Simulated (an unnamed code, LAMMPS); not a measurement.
# Liquid aqueous KCl at 333 K (200 atoms): from LDA to hybrid functionals, part 2 of 4

What does exact exchange change in liquid aqueous KCl at 333 K (200 atoms)?

unnamed code; Kohn-Sham DFT, PBE, PAW (set soft_2), plane waves.

The cell: 62 O, 124 H, 7 K and 7 Cl. The network of contacts between molecules at the start is that of the classical potential that made the cell. The functional has no dispersion term. Sampling is at Γ alone, for a cell whose shortest periodic width is 13 Å.

So far. Step 3 (Plane-wave single point): The r.m.s. force component of 0.53 eV/Å and the pressure of -1.7 GPa set the scale for the differences below.

## 4. Functional HSE06

HSE06 mixes in a quarter of exact exchange at short range, which counters self-interaction, at a higher cost.

This step: Kohn-Sham DFT, HSE06, PAW (set soft_2), plane waves (unnamed code).

Input file input.yaml:

```yaml
crystal:
  lattice:
    - [13.14612, 0.0, 0.0]
    - [0.0, 13.14612, 0.0]
    - [0.0, 0.0, 13.14612]
  atoms:
    [... the 200 atom lines of step 3 ...]
kpoints:
  mp_grid: { grid: [1, 1, 1] }
hamiltonian:
  xc: hse06
scf:
  occupations: { method: fixed }
output:
  forces: true
  stress: true
  populations: true
  dos:
    method: { smearing: { sigma: 0.08 } }
    de: 0.1
    projected: { site_lists: { Cl: [Cl], H: [H], K: [K], O: [O] } }
  eigenvalues: true
```

Command:

```console
$ dft run input.yaml --threads 6 --pin off --max-ram 102400MiB --backend cuda --events-out ev --progress --plain --runs-dir out
```

What it wrote:

```text
Warning: output.stress: scf.convergence.dr2_threshold = 1e-7 eV (the SCF's general default) is looser than the 1.6e-9 eV advised for a printed stress (1e-10 eV for each atom of the cell: 200, of which 16 are counted). What an SCF threshold leaves in a stress goes as its square root, and in the free energy as the threshold itself, and one threshold admits the most on a small cell: [...]
Warning: output.stress: scf.exx.energy_threshold = 1e-6 eV is looser than the 1.6e-7 eV advised for a stress under a hybrid functional (1e-8 eV for each atom of the cell: 200, of which 16 are counted). Every SCF of the exchange loop can meet its threshold on dr2 while the loop round them stops early: [...]
[...]
davidson cushion auto → on  (no smearing: the cushion is to keep the highest requested band from converging to the state above it; pin scf.eigensolver.cushion to override)
[...]
GPU FFT provider: cuFFT
GPU libraries: cuBLAS 13.8.2, cuFFT 12.4.0, cuSOLVER 12.3.4
Crystal: 200 atoms, lattice volume = 2271.919 Å³
Basis set: ecut = 420 eV, 44299 PW (Γ), exchange–correlation on 180×180×180 points (8 copies of the dense FFT grid, shifted against one another)
Bands: 504, of which v1, the nominal top of the filled ones, is band 304 counted from 1 (303 counted from 0)
Symmetry: 1 space group operations
[...]
k-points: 1
[...]
GPU buffer pool allocated for 729000 grid points (all kernels)
[...]
SCF iter   1: F=—  HF=-55519.731134 eV  |F-HF|=—  |Δ(HF+E_count)|=         —  Δρ=2.44e-3  dr2=2.01e-1  ethr=1.77e-3  ⟨swp⟩=10.0  Hψ=3593  notcnv=0  reapply=1
[...]
SCF iter   4: F=-55519.618225 eV  HF=-55519.619551 eV  |F-HF|=1.33e-3  |Δ(HF+E_count)|=   5.25e-3  Δρ=2.64e-4  dr2=1.27e-3  ethr=1.00e-6  ⟨swp⟩=4.0  Hψ=1322  notcnv=0
SCF 1 stopped early in 4 iterations: F = -55519.618225 eV  dr2 = 1.27e-3
[...]
GPU FFT provider: cuFFT
GPU libraries: cuBLAS 13.8.2, cuFFT 12.4.0, cuSOLVER 12.3.4
[...]
GPU buffer pool allocated for 729000 grid points (all kernels)
[...]
Exchange kernel: α = 0.2500, screened, ω = 0.2079 Å⁻¹, Wigner–Seitz truncation, v(0) = 1004.2203 eV·Å³, q-mesh 1×1×1, nearest image of the exchange supercell L = 13.15 Å, pair-density grid 64×64×64, without the augmentation charges, whose exchange is taken in its separable form (sized by the pseudopotential files, 90×90×90 at the most)
Frozen-core exchange: fock
SCF iter   1: F=—  HF=-55520.599185 eV  |F-HF|=—  |Δ(HF+E_count)|=         —  Δρ=5.19e-3  dr2=4.42e-1  ethr=2.10e-6  ⟨swp⟩=10.0  Hψ=3666  notcnv=0  reapply=1
[...]
SCF iter   5: F=—  HF=-55520.606498 eV  |F-HF|=—  |Δ(HF+E_count)|=   1.87e-3  Δρ=1.69e-4  dr2=5.18e-4  ethr=6.98e-8  ⟨swp⟩=7.0  Hψ=1705  notcnv=0
SCF iter   6: F=-55520.606327 eV  HF=-55520.606351 eV  |F-HF|=2.46e-5  |Δ(HF+E_count)|=   1.46e-4  Δρ=4.34e-5  dr2=5.35e-5  ethr=6.98e-8  ⟨swp⟩=3.0  Hψ=1505  notcnv=0
SCF 2 stopped early in 6 iterations: F = -55520.606327 eV  dr2 = 5.35e-5
  Residual-converged pass: ⟨swp⟩=4.0  Hψ=1234  notcnv=0  max |occ|·‖R‖ = 6.0e-6 eV (tolerance 6.7e-6 eV)  dr2=5.36e-5  dr2_onsite=1.26e-6  max |Δocc| = 0.0e0
[...]
hybrid outer 1: dexx = +1.711e-1 eV, tail = 2.02e-4 eV
GPU FFT provider: cuFFT
GPU libraries: cuBLAS 13.8.2, cuFFT 12.4.0, cuSOLVER 12.3.4
GPU buffer pool allocated for 729000 grid points (all kernels)
[...]
Frozen-core exchange: fock
SCF iter   1: F=—  HF=-55520.605114 eV  |F-HF|=—  |Δ(HF+E_count)|=         —  Δρ=2.37e-5  dr2=5.97e-6  ethr=1.66e-7  ⟨swp⟩=7.0  Hψ=1339  notcnv=0
[...]
SCF iter   5: F=-55520.605116 eV  HF=-55520.605116 eV  |F-HF|=2.55e-10  |Δ(HF+E_count)|=   1.04e-8  Δρ=3.35e-7  dr2=3.40e-9  ethr=8.78e-12 (applied; sched 5.65e-12)  ⟨swp⟩=3.0  Hψ=1220  notcnv=0
SCF 3 converged in 5 iterations: F = -55520.605116 eV  dr2 = 3.40e-9
[...]
hybrid outer 2: dexx = +2.786e-6 eV, tail = 2.58e-8 eV, Δε = 2.42e-3 eV (about 3.04e-5 eV left of the loop's levels), ΔF = 1.80e-3 eV/Å (tail 1.10e-4)
hybrid SCF converged: 2 outer / 11 inner (+4 warm-up), last move |dexx| = 2.79e-6 eV, tail = 2.58e-8 eV
Stability not checked: this state was not tested for a lower state beside it, because the functional holds exact exchange (a hybrid, or Hartree-Fock), whose exchange loop this test does not read (fock_operator; see scf.lower_state_search)
Free energy (F): -55520.605117 eV
Frozen-core exchange: fock
[...]
Internal energy: -55520.605117 eV  (E = F + TS)
E sigma→0 (E₀):  -55520.605117 eV
Fermi energy:    -2.651486 eV
[...]
Σ components = -55520.605117   (vs F -55520.605117, Δ=0.00e0)
--- Forces (eV/Å), atoms counted from 1 ---
  atom   1  O      0.74433661     0.99635918    -0.73352869
  atom   2  H     -1.94800981    -0.06528801    -0.39524617
  atom   3  H      1.29090013    -0.86345988     0.84069767
  atom   4  O      0.92025800     0.87354125     0.34770279
[...]
atom 200  Cl     0.10144743    -0.38103116     0.06140904
  max |Σ_I F_I| component: 1.90e-4 eV/Å
--- Stress (GPa, compression-positive) ---
       -3.949525       0.534440       0.001372
        0.534440      -3.589847       0.097934
        0.001372       0.097934      -3.263789
  P = ⅓ Tr σ = -3.6011 GPa (-36.011 kbar)
--- Band table (eV) ---
[...]
--- Löwdin populations: 200 sites ---
  site symbol       q [e]
     0      O      6.6877
     1      H      0.5899
     2      H      0.5891
[...]
199     Cl      7.5591
  spilling = 0.009518 (of n_electrons = 608.000000)
```

Wall time 68 s (1 × NVIDIA H100 80GB HBM3 with 6 threads of AMD EPYC 7R13 (Zen 3), shared host); peak memory 6.1 GiB; 5 min of CPU time.

That memory is the host's; the program planned up to 6.9 GiB on the GPU.

The program notes that the exchange threshold is loose for the stress and the SCF threshold is loose for the stress.

Forces differ from the reference by 346 meV/Å r.m.s., 66 % of their size; the pressure by -1.9 GPa and the gap by +1.5 eV. It took 68 s and 15 cycles; the reference's time can't be set against it, since the two runs asked for unlike analyses.

Read from the output:

```yaml
free_energy: -55520.6051 eV
free_energy_per_atom: -277.6030 eV/atom
scf_cycles: 15
pressure: -3.601 GPa
r_m_s_force_component: 0.8053 eV/Å
longest_force: 2.223 eV/Å
fermi_energy: -2.651 eV
spacing_of_highest_filled_and_lowest_empty_level: 5.537 eV
spilling_of_the_projection: 0.009518
```

Length of the force by element and coordination:

| element | coordination | atoms | mean length of the force (eV/Å) | spread | least | most |
| --- | --- | --- | --- | --- | --- | --- |
| Cl | all | 7 | 0.313 | 0.0757 | 0.238 | 0.435 |
| Cl | 0 | 2 | 0.417 | 0.0182 | 0.399 | 0.435 |
| Cl | 1 | 3 | 0.287 | 0.0486 | 0.249 | 0.355 |
| Cl | 2 | 1 | 0.238 | 0 | 0.238 | 0.238 |
| Cl | 3 | 1 | 0.258 | 0 | 0.258 | 0.258 |
| H | all | 124 | 1.51 | 0.331 | 0.582 | 2.22 |
| K | all | 7 | 0.347 | 0.110 | 0.211 | 0.501 |
| K | 5 | 4 | 0.300 | 0.0714 | 0.211 | 0.404 |
| K | 6 | 3 | 0.410 | 0.120 | 0.240 | 0.501 |
| O | all | 62 | 1.17 | 0.271 | 0.655 | 1.83 |
| O | 2 | 35 | 1.20 | 0.262 | 0.655 | 1.67 |
| O | 3 | 24 | 1.13 | 0.286 | 0.694 | 1.83 |
| O | 4 | 3 | 1.17 | 0.206 | 0.880 | 1.34 |

Löwdin charges by element and coordination (they lack the spilled electrons, 0.029 e an atom on average):

| element | coordination | atoms | mean charge (e) | spread | least | most |
| --- | --- | --- | --- | --- | --- | --- |
| Cl | all | 7 | -0.608 | 0.0437 | -0.669 | -0.539 |
| Cl | 0 | 2 | -0.549 | 0.0102 | -0.559 | -0.539 |
| Cl | 1 | 3 | -0.613 | 0.0152 | -0.633 | -0.596 |
| Cl | 2 | 1 | -0.649 | 0 | -0.649 | -0.649 |
| Cl | 3 | 1 | -0.669 | 0 | -0.669 | -0.669 |
| H | all | 124 | 0.394 | 0.0147 | 0.359 | 0.432 |
| K | all | 7 | 0.844 | 0.0063 | 0.835 | 0.853 |
| K | 5 | 4 | 0.845 | 0.0055 | 0.839 | 0.853 |
| K | 6 | 3 | 0.843 | 0.0071 | 0.835 | 0.852 |
| O | all | 62 | -0.720 | 0.0291 | -0.783 | -0.650 |
| O | 2 | 35 | -0.709 | 0.0267 | -0.752 | -0.650 |
| O | 3 | 24 | -0.735 | 0.0247 | -0.783 | -0.684 |
| O | 4 | 3 | -0.741 | 0.0234 | -0.773 | -0.717 |

States in the cell by windows of 1 eV, zero at the Fermi level; the larger projections on atomic orbitals stand beside the total:

| from (eV) | to (eV) | total | O p | H s | Cl p |
| --- | --- | --- | --- | --- | --- |
| -10 | -9 | 0.0 | 0.0 | 0.0 | 0.0 |
| -9 | -8 | 9.4 | 6.4 | 2.7 | 0.0 |
| -8 | -7 | 58.7 | 40.1 | 17.0 | 0.4 |
| -7 | -6 | 55.6 | 38.6 | 15.8 | 0.2 |
| -6 | -5 | 0.4 | 0.3 | 0.1 | 0.0 |
| -5 | -4 | 26.9 | 20.9 | 2.6 | 0.4 |
| -4 | -3 | 60.0 | 48.7 | 4.3 | 0.9 |
| -3 | -2 | 45.8 | 40.1 | 1.6 | 0.6 |
| -2 | -1 | 84.6 | 78.8 | 0.4 | 4.1 |
| -1 | 0 | 69.8 | 37.5 | 0.4 | 31.0 |
| 0 | 1 | 2.7 | 0.5 | 0.0 | 2.1 |
| 1 | 5 | 0.0 | 0.0 | 0.0 | 0.0 |

The curve was stored every 0.10 eV, coarse against its broadening of 0.08 eV, so these counts are rough.

With fixed occupations the program's Fermi level is the highest filled level; weight inside the gap is the broadening of levels at its edges.

Between -26 and -10 eV lie 180 more states.

The levels nearest the highest filled one (over half full), pooled over k-points and spins:

| level less the highest filled one (eV) | occupation |
| --- | --- |
| -0.281 | 2 |
| -0.257 | 2 |
| -0.202 | 2 |
| -0.164 | 2 |
| -0.0173 | 2 |
| 0 | 2 |
| 5.54 | 0 |
| 6.54 | 0 |
| 6.64 | 0 |
| 6.74 | 0 |
| 6.84 | 0 |
| 6.99 | 0 |

## 5. Functional r2SCAN (500 eV)

The meta-GGA r2SCAN uses the kinetic energy density as well as the density and its gradient. Besides, the cutoff goes from 420 to 500 eV.

This step: Kohn-Sham DFT, r2SCAN, PAW (set soft_2), plane waves (unnamed code).

Changes to input.yaml since step 4:

```diff
@@ -10,3 +10,3 @@
 hamiltonian:
-  xc: hse06
+  xc: r2scan
 scf:
```

What it wrote:

```text
[...]
GPU FFT provider: cuFFT
GPU libraries: cuBLAS 13.8.2, cuFFT 12.4.0, cuSOLVER 12.3.4
Crystal: 200 atoms, lattice volume = 2271.919 Å³
Basis set: ecut = 500 eV, 57747 PW (Γ), exchange–correlation on 384×384×384 points (64 copies of the dense FFT grid, shifted against one another)
Bands: 504, of which v1, the nominal top of the filled ones, is band 304 counted from 1 (303 counted from 0)
Symmetry: 1 space group operations
[...]
k-points: 1
[...]
GPU buffer pool allocated for 884736 grid points (all kernels)
[...]
SCF iter   1: F=—  HF=-55660.228935 eV  |F-HF|=—  |Δ(HF+E_count)|=         —  Δρ=5.21e-3  dr2=6.33e-1  dr2_τ=7.99e0  ethr=1.77e-3  ⟨swp⟩=5.0  Hψ=1801  notcnv=0  defer=197
[...]
SCF iter   8: F=—  HF=-55657.420476 eV  |F-HF|=—  |Δ(HF+E_count)|=   3.64e-6  Δρ=4.25e-6  dr2=3.60e-7  dr2_τ=4.37e-8  ethr=2.94e-10  ⟨swp⟩=3.0  Hψ=607  notcnv=0  defer=194
SCF iter   9: F=-55657.420476 eV  HF=-55657.420476 eV  |F-HF|=3.74e-8  |Δ(HF+E_count)|=   2.71e-7  Δρ=1.79e-6  dr2=6.25e-8  dr2_τ=8.30e-9  ethr=1.64e-11  ⟨swp⟩=18.0  Hψ=4026  notcnv=0
SCF 1 converged in 9 iterations: F = -55657.420476 eV  dr2 = 6.25e-8
[...]
SCF converged after 9 iterations
Free energy (F): -55657.420476 eV
[...]
Internal energy: -55657.420476 eV  (E = F + TS)
E sigma→0 (E₀):  -55657.420476 eV
Fermi energy:    -1.989013 eV
[...]
Σ components = -55657.420476   (vs F -55657.420476, Δ=0.00e0)
--- Forces (eV/Å), atoms counted from 1 ---
  atom   1  O      0.64059325     0.86075267    -0.66466916
  atom   2  H     -1.78637286    -0.01826324    -0.41042633
  atom   3  H      1.22406381    -0.74825941     0.75302523
  atom   4  O      0.70708306     0.88955677     0.35645828
[...]
atom 200  Cl     0.09479111    -0.37793987     0.03303467
  max |Σ_I F_I| component: 1.47e-4 eV/Å
--- Stress (GPa, compression-positive) ---
       -4.043738       0.462856      -0.011205
        0.462857      -3.703460       0.073203
       -0.011204       0.073203      -3.376861
  P = ⅓ Tr σ = -3.7080 GPa (-37.080 kbar)
--- Band table (eV) ---
[...]
--- Löwdin populations: 200 sites ---
  site symbol       q [e]
     0      O      6.6849
     1      H      0.5920
     2      H      0.5909
[...]
199     Cl      7.5436
  spilling = 0.009419 (of n_electrons = 608.000000)
```

The job ended after 6.1 s (1 × NVIDIA H100 80GB HBM3 with 6 threads; peak memory 1.6 GiB; 10 s of CPU time).

That memory is the host's; the program planned up to 6.7 GiB on the GPU.

Forces differ from the reference by 255 meV/Å r.m.s., 49 % of their size; the pressure by -2.0 GPa and the gap by +0.60 eV.

## 6. Functional LDA

LDA has no gradient correction and tends to overbind.

This step: Kohn-Sham DFT, LDA, PAW (set soft_2), plane waves (unnamed code).

Changes to input.yaml since step 5:

```diff
@@ -10,3 +10,3 @@
 hamiltonian:
-  xc: r2scan
+  xc: lda
 scf:
```

What it wrote:

```text
[...]
GPU FFT provider: cuFFT
GPU libraries: cuBLAS 13.8.2, cuFFT 12.4.0, cuSOLVER 12.3.4
Crystal: 200 atoms, lattice volume = 2271.919 Å³
Basis set: ecut = 420 eV, 44299 PW (Γ)
Bands: 504, of which v1, the nominal top of the filled ones, is band 304 counted from 1 (303 counted from 0)
Symmetry: 1 space group operations
[...]
k-points: 1
[...]
GPU buffer pool allocated for 729000 grid points (all kernels)
[...]
SCF iter   1: F=—  HF=-54190.796181 eV  |F-HF|=—  |Δ(HF+E_count)|=         —  Δρ=7.76e-3  dr2=1.08e0  ethr=1.77e-3  ⟨swp⟩=5.0  Hψ=1773  notcnv=0  defer=197
[...]
SCF iter   9: F=—  HF=-54190.425297 eV  |F-HF|=—  |Δ(HF+E_count)|=   1.76e-7  Δρ=2.78e-6  dr2=1.49e-7  ethr=1.64e-11  ⟨swp⟩=17.0  Hψ=3683  notcnv=0
SCF iter  10: F=-54190.425297 eV  HF=-54190.425297 eV  |F-HF|=1.11e-8  |Δ(HF+E_count)|=   3.08e-8  Δρ=5.47e-7  dr2=9.61e-9  ethr=1.64e-11  ⟨swp⟩=4.0  Hψ=1245  notcnv=0
SCF 1 converged in 10 iterations: F = -54190.425297 eV  dr2 = 9.61e-9
[...]
SCF converged after 10 iterations
Free energy (F): -54190.425297 eV
[...]
Internal energy: -54190.425297 eV  (E = F + TS)
E sigma→0 (E₀):  -54190.425297 eV
Fermi energy:    -1.780804 eV
[...]
Σ components = -54190.425297   (vs F -54190.425297, Δ=0.00e0)
--- Forces (eV/Å), atoms counted from 1 ---
  atom   1  O      0.44516685     0.26673640    -0.31774227
  atom   2  H     -1.18093793     0.03356918    -0.38663679
  atom   3  H      0.82126600    -0.31045351     0.36569952
  atom   4  O      0.08647308     0.79567429     0.08138792
[...]
atom 200  Cl     0.06937050    -0.37073839     0.07646642
  max |Σ_I F_I| component: 1.23e-4 eV/Å
--- Stress (GPa, compression-positive) ---
       -3.886712       0.395103      -0.049322
        0.395103      -3.582126       0.070509
       -0.049322       0.070509      -3.171743
  P = ⅓ Tr σ = -3.5469 GPa (-35.469 kbar)
--- Band table (eV) ---
[...]
--- Löwdin populations: 200 sites ---
  site symbol       q [e]
     0      O      6.6756
     1      H      0.5938
     2      H      0.5967
[...]
199     Cl      7.5011
  spilling = 0.009421 (of n_electrons = 608.000000)
```

Elapsed: 4.1 s, on 1 × NVIDIA H100 80GB HBM3 with 6 threads; peak memory 1.3 GiB; 7.2 s of CPU time.

That memory is the host's; the program planned up to 5.6 GiB on the GPU.

Forces differ from the reference by 165 meV/Å r.m.s., 31 % of their size; the pressure by -1.9 GPa and the gap by -0.29 eV.

## 7. Functional PBE0

PBE0 mixes in a quarter of exact exchange at all ranges.

This step: Kohn-Sham DFT, PBE0, PAW (set soft_2), plane waves (unnamed code).

Changes to input.yaml since step 6:

```diff
@@ -10,3 +10,3 @@
 hamiltonian:
-  xc: lda
+  xc: pbe0
 scf:
```

What it wrote:

```text
[...]
GPU FFT provider: cuFFT
GPU libraries: cuBLAS 13.8.2, cuFFT 12.4.0, cuSOLVER 12.3.4
Crystal: 200 atoms, lattice volume = 2271.919 Å³
Basis set: ecut = 420 eV, 44299 PW (Γ), exchange–correlation on 180×180×180 points (8 copies of the dense FFT grid, shifted against one another)
Bands: 504, of which v1, the nominal top of the filled ones, is band 304 counted from 1 (303 counted from 0)
Symmetry: 1 space group operations
[...]
k-points: 1
[...]
GPU buffer pool allocated for 729000 grid points (all kernels)
[...]
SCF iter   1: F=—  HF=-55519.724091 eV  |F-HF|=—  |Δ(HF+E_count)|=         —  Δρ=2.43e-3  dr2=2.00e-1  ethr=1.77e-3  ⟨swp⟩=10.0  Hψ=3593  notcnv=0  reapply=1
[...]
SCF iter   4: F=-55519.611244 eV  HF=-55519.612570 eV  |F-HF|=1.33e-3  |Δ(HF+E_count)|=   5.25e-3  Δρ=2.64e-4  dr2=1.27e-3  ethr=1.01e-6  ⟨swp⟩=4.0  Hψ=1322  notcnv=0
SCF 1 stopped early in 4 iterations: F = -55519.611244 eV  dr2 = 1.27e-3
[...]
GPU FFT provider: cuFFT
GPU libraries: cuBLAS 13.8.2, cuFFT 12.4.0, cuSOLVER 12.3.4
[...]
GPU buffer pool allocated for 729000 grid points (all kernels)
[...]
Exchange kernel: α = 0.2500, full range, Wigner–Seitz truncation, v(0) = 5922.9499 eV·Å³, q-mesh 1×1×1, nearest image of the exchange supercell L = 13.15 Å, pair-density grid 64×64×64, without the augmentation charges, whose exchange is taken in its separable form (sized by the pseudopotential files, 90×90×90 at the most)
Frozen-core exchange: fock
SCF iter   1: F=—  HF=-55529.488568 eV  |F-HF|=—  |Δ(HF+E_count)|=         —  Δρ=4.99e-3  dr2=4.11e-1  ethr=2.10e-6  ⟨swp⟩=10.0  Hψ=3667  notcnv=0  reapply=1
[...]
SCF iter   5: F=—  HF=-55529.577020 eV  |F-HF|=—  |Δ(HF+E_count)|=   3.78e-3  Δρ=1.91e-4  dr2=7.18e-4  ethr=5.31e-8  ⟨swp⟩=7.0  Hψ=1771  notcnv=0
SCF iter   6: F=-55529.576792 eV  HF=-55529.576816 eV  |F-HF|=2.49e-5  |Δ(HF+E_count)|=   2.03e-4  Δρ=4.86e-5  dr2=4.29e-5  ethr=5.31e-8  ⟨swp⟩=4.0  Hψ=1576  notcnv=0
SCF 2 stopped early in 6 iterations: F = -55529.576792 eV  dr2 = 4.29e-5
[...]
hybrid outer 1: dexx = +2.323e-1 eV, tail = 2.38e-4 eV
GPU FFT provider: cuFFT
GPU libraries: cuBLAS 13.8.2, cuFFT 12.4.0, cuSOLVER 12.3.4
GPU buffer pool allocated for 729000 grid points (all kernels)
[...]
Frozen-core exchange: fock
SCF iter   1: F=—  HF=-55529.575911 eV  |F-HF|=—  |Δ(HF+E_count)|=         —  Δρ=2.87e-5  dr2=7.45e-6  ethr=1.96e-7  ⟨swp⟩=7.0  Hψ=1321  notcnv=0
[...]
SCF iter   5: F=—  HF=-55529.575916 eV  |F-HF|=—  |Δ(HF+E_count)|=   2.78e-9  Δρ=8.22e-7  dr2=1.62e-8  ethr=1.06e-11 (applied; sched 4.97e-12)  ⟨swp⟩=3.0  Hψ=1454  notcnv=0
SCF iter   6: F=-55529.575916 eV  HF=-55529.575916 eV  |F-HF|=1.31e-10  |Δ(HF+E_count)|=   3.52e-9  Δρ=1.65e-7  dr2=7.13e-10  ethr=8.12e-12 (applied; sched 1.92e-12)  ⟨swp⟩=2.0  Hψ=1113  notcnv=0
SCF 3 converged in 6 iterations: F = -55529.575916 eV  dr2 = 7.13e-10
[...]
Free energy (F): -55529.575916 eV
Frozen-core exchange: fock
[...]
Internal energy: -55529.575916 eV  (E = F + TS)
E sigma→0 (E₀):  -55529.575916 eV
Fermi energy:    -3.055433 eV
[...]
Σ components = -55529.575916   (vs F -55529.575916, Δ=7.28e-12)
--- Forces (eV/Å), atoms counted from 1 ---
  atom   1  O      0.74733117     0.99930231    -0.73587519
  atom   2  H     -1.94970742    -0.06672474    -0.39471718
  atom   3  H      1.29028107    -0.86397730     0.84043961
  atom   4  O      0.92623602     0.86938622     0.34913356
[...]
atom 200  Cl     0.10163504    -0.38548089     0.06062612
  max |Σ_I F_I| component: 3.14e-4 eV/Å
--- Stress (GPa, compression-positive) ---
       -3.969222       0.535177       0.000869
        0.535177      -3.610162       0.098623
        0.000869       0.098623      -3.285006
  P = ⅓ Tr σ = -3.6215 GPa (-36.215 kbar)
--- Band table (eV) ---
[...]
--- Löwdin populations: 200 sites ---
  site symbol       q [e]
     0      O      6.6878
     1      H      0.5898
     2      H      0.5891
[...]
199     Cl      7.5601
  spilling = 0.009510 (of n_electrons = 608.000000)
```

It took 75 s on 1 × NVIDIA H100 80GB HBM3 with 6 threads; peak memory 6.1 GiB; 5.6 min of CPU time.

That memory is the host's; the program planned up to 6.9 GiB on the GPU.

Forces differ from the reference by 347 meV/Å r.m.s., 66 % of their size; the pressure by -1.9 GPa and the gap by +2.3 eV. It took 75 s and 16 cycles; the reference's time can't be set against it, since the two runs asked for unlike analyses.

[end of part 2 of 4]

[Logs are printed without paths, hosts, clocks, repeated set-up lines and the standing remarks that a program may print on its own settings, such as how far it seeks lower states.]

[Hosts, paths, dates, database ids (printed as entryN), source tags and the programs' standing remarks are cut or masked in the printed files.]
